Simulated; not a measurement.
# PbI2/CaI2: a barrier between doped leads, part 2 of 3

Aim: the conductance of PbI2/CaI2 at 300 K as the leads are doped. The lead is PbI2 1T layers and the layer set into it CaI2 1T layers, on a common net of side 4.49 Å (-2.0 % and +0.0 % against typed lattice constants near PBE's). Layer spacings come from each crystal relaxed along the normal on that net, and the joins take the mean spacing. The first steps treat the bulk crystals alone.

PBE+D3(BJ) DFT, plane waves, PAW files (the session's first sound run).

So far. Step 3 (Band edges, strain 0, crystal CaI2 1T layers): The searched edges give 3.40 eV, as on the mesh.

The structure was built from a prototype and need not be the compound's stable phase.

**4. Relaxing along the normal, strain -0.0197, crystal PbI2 1T layers**

This step: PBE+D3(BJ) DFT, plane waves, PAW files.

System of this step: PbI2. The structure is trigonal, space group P-3m1 (No. 164). Conventional cell: a = 4.490 Å, b = 4.490 Å, c = 6.980 Å, α = 90.00°, β = 90.00°, γ = 120.00°. I has 3 Pb at 3.19 Å nearest. Pb has 6 I at 3.19 Å nearest. Farther neighbours and most contacts between anions are not listed.

The crystal is held to the common net and relaxed along the normal.

The input, input.yaml:

```yaml
crystal:
  lattice:
    - [4.49, 0.0, 0.0]
    - [-2.245, 3.888454063, 0.0]
    - [0.0, 0.0, 6.98]
  atoms:
    - { symbol: I, position: [0.3333333333, 0.6666666667, 0.0] }
    - { symbol: Pb, position: [0.0, 0.0, 0.2664756447] }
    - { symbol: I, position: [0.6666666667, 0.3333333333, 0.5329512894] }
kpoints:
  mp_grid: { grid: [6, 6, 4] }
scf:
  occupations: { method: fixed }
  max_iter: 120
hamiltonian:
  xc: pbe
  dispersion: d3bj
output: {}
relax:
  f_tol: 0.01
  max_steps: 40
  cell: { fix: [a, b, angles] }
```

On the command line:

```bash
$ dft run input.yaml --threads 8 --pin off --max-ram 16384MiB --backend cpu --events-out ev --progress --plain --runs-dir out
```

Numbers of over 12 decimals in the logs are rounded to 6 here.

The log of the run:

```text
[...]
Crystal: 3 atoms, lattice volume = 121.865 Å³
Basis set: ecut = 420 eV, 2417 PW (Γ), exchange–correlation on 64×64×96 points (8 copies of the dense FFT grid, shifted against one another)
Bands: 29, of which v1, the nominal top of the filled ones, is band 24 counted from 1 (23 counted from 0)
Symmetry: 12 space group operations
[...]
k-points: 24 of 144
[...]
SCF iter   1: F=—  HF=-26935.079126 eV  |F-HF|=—  |Δ(HF+E_count)|=         —  Δρ=6.46e-4  dr2=3.89e-4  ethr=1.77e-3  ⟨swp⟩=5.2  Hψ=2611  notcnv=0  defer=60
[...]
SCF iter   6: F=-26935.077474 eV  HF=-26935.077474 eV  |F-HF|=4.75e-8  |Δ(HF+E_count)|=   2.80e-7  Δρ=8.87e-6  dr2=6.04e-8  ethr=2.08e-10  ⟨swp⟩=4.0  Hψ=3031  notcnv=0
SCF 1 converged in 6 iterations: F = -26935.077474 eV  dr2 = 6.04e-8
[...]
relax step   1: F+E_penalty+E_count = -26935.07747412 eV  Δ(F+E_penalty+E_count) = +0.000e0 eV  max|allowed force component| = 2.724e-1 eV/Å  Δτ_max = 0.0000 Å  P = +1.271 GPa  Ω = 121.865 Å³  fix = [a, b, alpha, beta, gamma]  reactions: a +1.298, b +1.298 GPa  (6 SCF iters, dr2 threshold 1.00e-7 eV, accepted)
Crystal: 3 atoms, lattice volume = 121.599 Å³
Basis set: ecut = 420 eV, 2381 PW (Γ), exchange–correlation on 64×64×96 points (8 copies of the dense FFT grid, shifted against one another)
[...]
SCF iter   6: F=-26935.088833 eV  HF=-26935.088833 eV  |F-HF|=3.69e-9  |Δ(HF+E_count)|=   2.62e-7  Δρ=4.43e-6  dr2=3.25e-8  ethr=6.25e-10  ⟨swp⟩=5.0  Hψ=2234  notcnv=0
SCF 2 converged in 6 iterations: F = -26935.088833 eV  dr2 = 3.25e-8
relax step   2: F+E_penalty+E_count = -26935.08883299 eV  Δ(F+E_penalty+E_count) = -1.136e-2 eV  max|allowed force component| = 1.404e-1 eV/Å  Δτ_max = 0.0936 Å  P = +0.125 GPa  Ω = 121.599 Å³  energy of the carried Pulay correction = +2.802e-5 eV  fix = [a, b, alpha, beta, gamma]  reactions: a +0.253, b +0.253 GPa  (6 SCF iters, dr2 threshold 3.00e-7 eV, accepted)
Crystal: 3 atoms, lattice volume = 122.402 Å³
[...]
SCF iter   5: F=-26935.094410 eV  HF=-26935.094410 eV  |F-HF|=1.43e-9  |Δ(HF+E_count)|=   2.33e-7  Δρ=5.24e-6  dr2=6.23e-8  ethr=6.25e-10  ⟨swp⟩=5.0  Hψ=2334  notcnv=0
SCF 3 converged in 5 iterations: F = -26935.094410 eV  dr2 = 6.23e-8
relax step   3: F+E_penalty+E_count = -26935.09440963 eV  Δ(F+E_penalty+E_count) = -5.577e-3 eV  max|allowed force component| = 5.692e-4 eV/Å  Δτ_max = 0.0397 Å  P = +0.405 GPa  Ω = 122.402 Å³  energy of the carried Pulay correction = -5.641e-5 eV  fix = [a, b, alpha, beta, gamma]  reactions: a +0.514, b +0.514 GPa  (5 SCF iters, dr2 threshold 3.00e-7 eV, accepted)
[...]
relax step   4: F+E_penalty+E_count = -26935.09492686 eV  Δ(F+E_penalty+E_count) = -5.172e-4 eV  max|allowed force component| = 3.698e-3 eV/Å  Δτ_max = 0.0084 Å  P = +0.295 GPa  Ω = 123.273 Å³  energy of the carried Pulay correction = -1.474e-4 eV  fix = [a, b, alpha, beta, gamma]  reactions: a +0.430, b +0.430 GPa  (4 SCF iters, dr2 threshold 8.90e-8 eV, accepted)
[...]
SCF iter   7: F=-26935.095064 eV  HF=-26935.095064 eV  |F-HF|=1.46e-11  |Δ(HF+E_count)|=  2.15e-10  Δρ=6.15e-8  dr2=8.85e-12  ethr=1.00e-12  ⟨swp⟩=5.2  Hψ=3520  notcnv=0
SCF 5 converged in 7 iterations: F = -26935.095064 eV  dr2 = 8.85e-12
relax step   5: F+E_penalty+E_count = -26935.09506426 eV  Δ(F+E_penalty+E_count) = -1.374e-4 eV  max|allowed force component| = 3.688e-3 eV/Å  Δτ_max = 0.0000 Å  P = +0.295 GPa  Ω = 123.273 Å³  fix = [a, b, alpha, beta, gamma]  reactions: a +0.429, b +0.429 GPa  stress off target by 2.67e-2 GPa on what of the cell is left free  SCF on the basis re-selected at this cell (its energy is not comparable with the rows above)  (7 SCF iters)
basis re-selected at this cell: Δ(F+E_penalty+E_count) = -1.374e-4 eV, ΔP = -0.000 GPa vs the last step (what re-selecting the basis moved, of the pressure what is left beyond the Pulay correction that the steps carried, after the strain that the cell walked since its last selection, with what the two solves' SCF thresholds leave and, on support functions, any second-order correction that the steps lacked; it is no m [...]
SCF converged after 7 iterations
Free energy (F): -26935.095064 eV
[...]
Internal energy: -26935.095064 eV  (E = F + TS)
E sigma→0 (E₀):  -26935.095064 eV
Fermi energy:    5.502933 eV
[...]
--- Forces (eV/Å), atoms counted from 1 ---
  atom   1  I      0.00000000    -0.00000000     0.00368761
  atom   2  Pb     0.00000000     0.00000000     0.00000000
  atom   3  I      0.00000000     0.00000000    -0.00368761
  max |Σ_I F_I| component: 4.34e-19 eV/Å
--- Stress (GPa, compression-positive) ---
        0.429347       0.000000       0.000000
       -0.000000       0.429347       0.000000
       -0.000000       0.000000       0.026683
  P = ⅓ Tr σ = 0.2951 GPa (2.951 kbar)
--- Relaxed structure (4 steps of the walk, 4 accepted, 1 SCFs on fresh bases) ---
[...]
cell:  # Å, volume = 123.2731 Å³
    - [4.490000, 0, 0]
    - [-2.245000, 3.888454, 0]
    - [0, 0, 7.060658]
  atoms:
    - { symbol: I, position: [0.333333, 0.666667, -0.00650871] }
    - { symbol: Pb, position: [0, 0, 0.2664756447] }
    - { symbol: I, position: [0.666667, 0.333333, 0.539460] }
```

The job ended after 3.3 s (8 threads of Arm Neoverse V1, shared host; peak memory 0.56 GiB).

Relaxation path:

```tsv
step	energy less that of the first step (eV)	largest force component (eV/Å)	pressure (GPa)	volume (Å³)
1	0.0000	0.2724	1.27	121.86
2	-0.0114	0.1404	0.13	121.60
3	-0.0169	0.0006	0.41	122.40
4	-0.0175	0.0037	0.30	123.27
5*	-0.0176	0.0037	0.30	123.27
```

Relaxation steps marked * repeat the geometry before them on a plane-wave basis chosen anew for their cell, so energy and pressure can jump there.

Forces are held to the 12 operations that the run works with; a distortion that breaks them can't arise in this run.

```tsv
conventional cell, symmetrised	before	after	change
a (Å)	4.490	4.490	+0.0 %
b (Å)	4.490	4.490	+0.0 %
c (Å)	6.980	7.061	+1.2 %
volume (Å³/atom)	40.62	41.09	+1.2 %
```

The atoms that moved most (Å, as changes of fractional coordinates times the final cell):

```tsv
atom	dx	dy	dz	length
I3	0.000	0.000	0.046	0.046
I1	0.000	0.000	-0.046	0.046
```

Final coordinates:

```xyz
3
Lattice="4.4900 0.0000 0.0000 -2.2450 3.8885 0.0000 0.0000 0.0000 7.0607" Properties=species:S:1:pos:R:3 pbc="T T T"
I     0.0000    2.5923   -0.0460
Pb    0.0000    0.0000    1.8815
I     2.2450    1.2962    3.8089
```

Numbers from this step:

```yaml
free_energy: -26935.0951 eV
fermi_energy: 5.503 eV
pressure: 0.2951 GPa
```

The relaxation ends with a largest force component of 0.0037 eV/Å.

**5. The bulk crystal and its band edges, strain -0.0197, crystal PbI2 1T layers**

This step: PBE DFT, plane waves, PAW files.

The band edges of the next crystal.

The input, input.yaml:

```yaml
crystal:
  lattice:
    - [4.49, 0.0, 0.0]
    - [-2.245, 3.888454063, 0.0]
    - [0.0, 0.0, 7.0606575458]
  atoms:
    - { symbol: I, position: [0.3333333333, 0.6666666667, -0.0065087136] }
    - { symbol: Pb, position: [0.0, 0.0, 0.2664756447] }
    - { symbol: I, position: [0.6666666667, 0.3333333333, 0.539460003] }
kpoints:
  mp_grid: { grid: [6, 6, 4] }
  band_path: { path: [VBM, CBM], npoints: 24 }
scf:
  occupations: { method: fixed }
  max_iter: 120
hamiltonian:
  xc: pbe
output:
  eigenvalues: true
checkpoint:
  write: PbI2.run
  compress: false
  write_wavefunctions: false
```

The log of the run:

```text
[...]
Crystal: 3 atoms, lattice volume = 123.273 Å³
Basis set: ecut = 420 eV, 2417 PW (Γ)
Bands: 29, of which v1, the nominal top of the filled ones, is band 24 counted from 1 (23 counted from 0)
Symmetry: 12 space group operations
[...]
k-points: 24 of 144
[...]
SCF iter   1: F=—  HF=-26934.167576 eV  |F-HF|=—  |Δ(HF+E_count)|=         —  Δρ=6.28e-4  dr2=4.04e-4  ethr=1.77e-3  ⟨swp⟩=5.4  Hψ=2588  notcnv=0  defer=63
[...]
SCF iter   6: F=-26934.165913 eV  HF=-26934.165913 eV  |F-HF|=1.03e-9  |Δ(HF+E_count)|=   1.57e-7  Δρ=4.21e-6  dr2=1.86e-8  ethr=2.08e-10  ⟨swp⟩=9.6  Hψ=3849  notcnv=0
SCF 1 converged in 6 iterations: F = -26934.165913 eV  dr2 = 1.86e-8
[...]
SCF converged after 6 iterations
Free energy (F): -26934.165913 eV
[...]
Internal energy: -26934.165913 eV  (E = F + TS)
E sigma→0 (E₀):  -26934.165913 eV
Fermi energy:    5.502931 eV
[...]
--- Band table (eV; the first three rows and the last of 24) ---
  k-point 0: bands = [... 20 lower, 4.4599, 4.5089, 4.5089, 4.5286, 8.0115, 8.7964, 8.7964, 11.9099, ... 1 higher]
  k-point 1: bands = [... 20 lower, 4.3483, 4.6424, 4.6424, 5.1563, 7.8629, 8.7011, 8.7011, 11.8274, ... 1 higher]
  k-point 2: bands = [... 20 lower, 4.2985, 4.7147, 4.7147, 5.5029, 7.7019, 8.6099, 8.6099, 11.6064, ... 1 higher]
  k-point 23: bands = [... 20 lower, 2.6338, 4.5572, 4.5572, 5.2150, 8.4916, 8.4916, 9.4225, 12.4962, ... 1 higher]
```

Run time: 3.6 s. Hardware: 8 threads; peak memory 0.52 GiB; 20 s of CPU time.

This step gave:

- free energy: -26934.1659 eV
- gap on the k-mesh: 2.199 eV
- gap on path: 2.199 eV, by band count; negative where bands overlap
- edge places on path: 0, 0 1/A along the path

Levels at VBM (eV): -6.94, -2.25, -1.20, -1.20, -0.79, -0.79, 0.00, 2.20, 3.11, 3.11, 6.10, 7.30.

The searched edges give 2.20 eV, as on the mesh.

**6. Conductance between doped leads, carrier density 2e20 electrons a cm³**

This step: PBE DFT, plane waves, PAW files; ballistic transmission by layer matching, the first crystal as both leads.

System of this step: PbI2 (18) / CaI2 (3). The cell holds 21 atoms: 14 I, 6 Pb and 1 Ca. Cell: a = 4.490 Å, b = 4.490 Å, c = 49.218 Å, α = 90.0°, β = 90.0°, γ = 120.0°. Regions: 0: PbI2, 18 atoms (12 I and 6 Pb); 1: CaI2, 3 atoms (2 I and 1 Ca). The structure's axis is c. The cell carries charge −0.17186.

A background charge fills the lead's band edge, with occupations at 300 K and a denser mesh for the small Fermi surface.

The input, input.yaml:

```yaml
crystal:
  lattice:
    - [4.49, 0.0, 0.0]
    - [-2.245, 3.888454063, 0.0]
    - [0.0, 0.0, 49.2183261277]
  atoms:
    - { symbol: I, position: [0.3333333333, 0.6666666667, 0.0] }
    - { symbol: Pb, position: [0.0, 0.0, 0.0391612072] }
    - { symbol: I, position: [0.6666666667, 0.3333333333, 0.0783224145] }
    - { symbol: I, position: [0.3333333333, 0.6666666667, 0.1434558649] }
    - { symbol: Pb, position: [0.0, 0.0, 0.1826170722] }
    - { symbol: I, position: [0.6666666667, 0.3333333333, 0.2217782794] }
    - { symbol: I, position: [0.3333333333, 0.6666666667, 0.2869117299] }
    - { symbol: Pb, position: [0.0, 0.0, 0.3260729371] }
    - { symbol: I, position: [0.6666666667, 0.3333333333, 0.3652341444] }
    - { symbol: I, position: [0.3333333333, 0.6666666667, 0.4303675948] }
    - { symbol: Pb, position: [0.0, 0.0, 0.4695288021] }
    - { symbol: I, position: [0.6666666667, 0.3333333333, 0.5086900093] }
    - { symbol: I, position: [0.3333333333, 0.6666666667, 0.5738234598] }
    - { symbol: Pb, position: [0.0, 0.0, 0.612984667] }
    - { symbol: I, position: [0.6666666667, 0.3333333333, 0.6521458743] }
    - { symbol: I, position: [0.3333333333, 0.6666666667, 0.7172793247] }
    - { symbol: Pb, position: [0.0, 0.0, 0.756440532] }
    - { symbol: I, position: [0.6666666667, 0.3333333333, 0.7956017392] }
    - { symbol: I, position: [0.3333333333, 0.6666666667, 0.8621515419] }
    - { symbol: Ca, position: [0.0, 0.0, 0.8978008696] }
    - { symbol: I, position: [0.6666666667, 0.3333333333, 0.9334501973] }
total_charge: -0.17186
kpoints:
  mp_grid: { grid: [12, 12, 3] }
scf:
  occupations: { method: fermi_dirac, width: 0.02585 }
  max_iter: 120
hamiltonian:
  xc: pbe
output:
  eigenvalues: true
  transmission: { leads: [[7, 10]], kmesh: [24, 24] }
  write_potential: true
  write_density: true
  volumetric_format: npy
```

The log of the run:

```text
[...]
Crystal: 21 atoms, lattice volume = 859.311 Å³
Basis set: ecut = 420 eV, 16815 PW (Γ)
Bands: 200, of which v1, the nominal top of the filled ones, is band 166 counted from 1 (165 counted from 0)
Symmetry: 12 space group operations
[...]
k-points: 50 of 432
[...]
SCF iter   1: F=—  HF=-178451.240607 eV  |F-HF|=—  |Δ(HF+E_count)|=         —  Δρ=1.21e-3  dr2=3.46e-2  ethr=1.77e-3  ⟨swp⟩=10.0  Hψ=49549  notcnv=0  defer=88
[...]
SCF iter  10: F=-178451.228914 eV  HF=-178451.228914 eV  |F-HF|=4.14e-8  |Δ(HF+E_count)|=   1.75e-8  Δρ=8.43e-7  dr2=4.96e-8  ethr=3.01e-11  ⟨swp⟩=13.2  Hψ=41283  notcnv=0
SCF 1 converged in 10 iterations: F = -178451.228914 eV  dr2 = 4.96e-8
[...]
transmission: 381 of 3782 steps passed
transmission: 769 of 3782 steps passed
[...]
transmission: 3782 of 3782 steps passed
Second SCF, for the conductance: iteration 1, dr2 1.452e-4 eV
Second SCF, for the conductance: iteration 2, dr2 5.680e-5 eV
Second SCF, for the conductance: iteration 3, dr2 1.780e-5 eV
Second SCF, for the conductance: iteration 4, dr2 1.151e-6 eV
Second SCF, for the conductance: iteration 5, dr2 4.926e-8 eV
transmission: 381 of 3782 steps passed
transmission: 769 of 3782 steps passed
[...]
transmission: 3782 of 3782 steps passed
SCF converged after 10 iterations
Free energy (F): -178451.228914 eV
[...]
Internal energy: -178451.224235 eV  (E = F + TS)
E sigma→0 (E₀):  -178451.226575 eV
Entropy (-TS):   -0.004679 eV (-0.223 meV/atom)
Fermi energy:    7.901328 eV
[...]
--- Band table (eV; the first three rows and the last of 50) ---
  k-point 0: bands = [... 162 lower, 4.9294, 5.1948, 5.2965, 5.4146, 7.6517, 7.6934, 7.7349, 7.8230, ... 30 higher]
  k-point 1: bands = [... 162 lower, 5.0110, 5.1508, 5.3186, 5.4096, 7.6565, 7.6811, 7.7477, 7.8141, ... 30 higher]
  k-point 2: bands = [... 162 lower, 5.0851, 5.2085, 5.2873, 5.3466, 7.8900, 7.9015, 7.9504, 7.9965, ... 30 higher]
  k-point 49: bands = [... 162 lower, 4.7411, 4.8867, 5.0274, 5.1237, 8.4720, 8.4720, 8.5882, 8.5882, ... 30 higher]
--- Transmission ---
  basis      : 151 plane waves across, 62 finite elements along
  points     : 61, standing for a mesh of 24 x 24
  filling    : by a second SCF (5 iterations) under fermi_dirac of width 0.025852 eV on a mesh of 24 x 24 x 3, whose Fermi level is 7.896846 eV
  energies   : 41 from -0.517040 to 0.517040 eV about the Fermi level, 0.025852 eV apart; the leads are filled to 0.000000 eV, and channels, transmission and decay are at -0.000000 eV
  crystal 0  : I2Pb1, at the sites [7, 10], period 7.0607 Å, over 42.36 Å; its Hamiltonian steps by up to 8.1 meV
    offset         : up to 0.0000 Å between an atom of the period and one for which it stands
    filled         : 2.1 meV over the level at which it is neutral
    channels       : 3.298611e-2 a spin
    conductance    : 1.2422e13 S/m² at 300 K; may be off by some 0.0 % by where its bands' edges are placed, 46.2 % from the k-mesh, 1.2 % from the distance to neutral
    slowest decay  : 0.1093 /Å at (0.2500, 0.0000)
  junction   : crystal 0 to crystal 0, 19.58 to 61.74 Å
    transmission   : 4.304717e-3 a spin
    conductance    : 1.3806e12 S/m² at 300 K (2.1948e12 on every other point, 1.3639e12 on every other energy)
    error estimate : 1.2 % from the energy spacing and 0.0 % from band edges of the leads and from resonances (wavevectors taken as independent; lower de), 70.0 % from the k-mesh, 34.4 % from the steps of its leads' Hamiltonians or their offsets (lay more layers), 0.4 % from the distance to neutral
    resistance     : 6.4382e-1 Ω µm² beyond half of each lead's own
```

The job ended after 22 min (8 threads; peak memory 15 GiB).

Numbers from this step:

| Property | Result |
| --- | --- |
| free energy | -178451.2289 eV |
| Fermi energy | 7.901 eV |
| transmission at the Fermi level (a spin, zone mean) | 0.004305 |
| channels of the lower lead | 0.03299 |
| potential step in the lower lead | 8.1 meV |
| ballistic conductance of the lower lead | 1.24e13 S/m² |
| junction conductance | 1.38e12 S/m² |
| error estimates by source, in the log's order | 1.2, 0, 70, 34.4, 0.4 % |
| resistance-area product beyond the leads | 0.6438 Ω um² |

One spin. The transmission, zone mean by energy, zero at the Fermi level of the second SCF:

```tsv
energy (eV)	transmission, zone mean
-0.517	0
-0.465	0
-0.414	0
-0.362	0
-0.310	0
-0.259	0
-0.233	6.5e-4
-0.181	3.0e-4
-0.129	0.00204
-0.078	0.00131
-0.026	0.00246
0.000	0.00430
0.026	0.00257
0.078	0.00148
0.129	0.00520
0.181	0.00395
0.233	0.0412
0.259	0.0500
0.310	0.0984
0.362	0.0994
0.414	0.120
0.465	0.158
0.517	0.177
```

One spin. The open channels, zone mean by energy, zero at the Fermi level of the second SCF:

```tsv
energy (eV)	open channels, zone mean
-0.517	0
-0.465	0
-0.414	0
-0.362	0
-0.310	0
-0.259	0
-0.233	0.00174
-0.181	0.00174
-0.129	0.0122
-0.078	0.0122
-0.026	0.0226
0.000	0.0330
0.026	0.0330
0.078	0.0312
0.129	0.0729
0.181	0.135
0.233	0.224
0.259	0.245
0.310	0.359
0.362	0.401
0.414	0.495
0.465	0.667
0.517	0.812
```

Transmission over k1 and k2. At -0.0000 eV from the Fermi level.

Ten even steps from '0' (0.000) to '9' (0.245):
```
000000000000000000000000
000000000000000000000000
000000000000000000000000
000000000000000000000000
000000000000000000000000
000000000000000000000000
000000000000000000000000
000000000000000000000000
000000000000000000000000
000000000094900000000000
000000000042240000000000
000000000092029000000000
000000000004224000000000
000000000000949000000000
000000000000000000000000
000000000000000000000000
000000000000000000000000
000000000000000000000000
000000000000000000000000
000000000000000000000000
000000000000000000000000
000000000000000000000000
000000000000000000000000
000000000000000000000000
```
Columns: k1 (b1) from -0.5 to 0.458; rows upwards: k2 (b2) from -0.5 to 0.458.

Open channels of the lower lead over k1 and k2. At -0.0000 eV from the Fermi level.

Ten even steps from '0' (0.00) to '9' (1.00):
```
000000000000000000000000
000000000000000000000000
000000000000000000000000
000000000000000000000000
000000000000000000000000
000000000000000000000000
000000000000000000000000
000000000000000000000000
000000000000000000000000
000000000099900000000000
000000000099990000000000
000000000099999000000000
000000000009999000000000
000000000000999000000000
000000000000000000000000
000000000000000000000000
000000000000000000000000
000000000000000000000000
000000000000000000000000
000000000000000000000000
000000000000000000000000
000000000000000000000000
000000000000000000000000
000000000000000000000000
```
Columns: k1 (b1) from -0.5 to 0.458; rows upwards: k2 (b2) from -0.5 to 0.458.

G = 1.4e12 S/m² (1/G = 0.724 Ω µm²). The largest error estimate is 70 %, from the mesh across the current. In the worse lead the potential repeats within 8.1 meV, which the program lets pass, though it still puts 34 % of error on the junction's conductance through them.

(Continued in part 3 of 3.)

[Logs are printed without paths, hosts, clocks, repeated set-up lines and the standing remarks that a program may print on its own settings, such as how far it seeks lower states.]

[Hosts, paths, dates, database ids (printed as entryN), source tags and the programs' standing remarks are cut or masked in the printed files.]
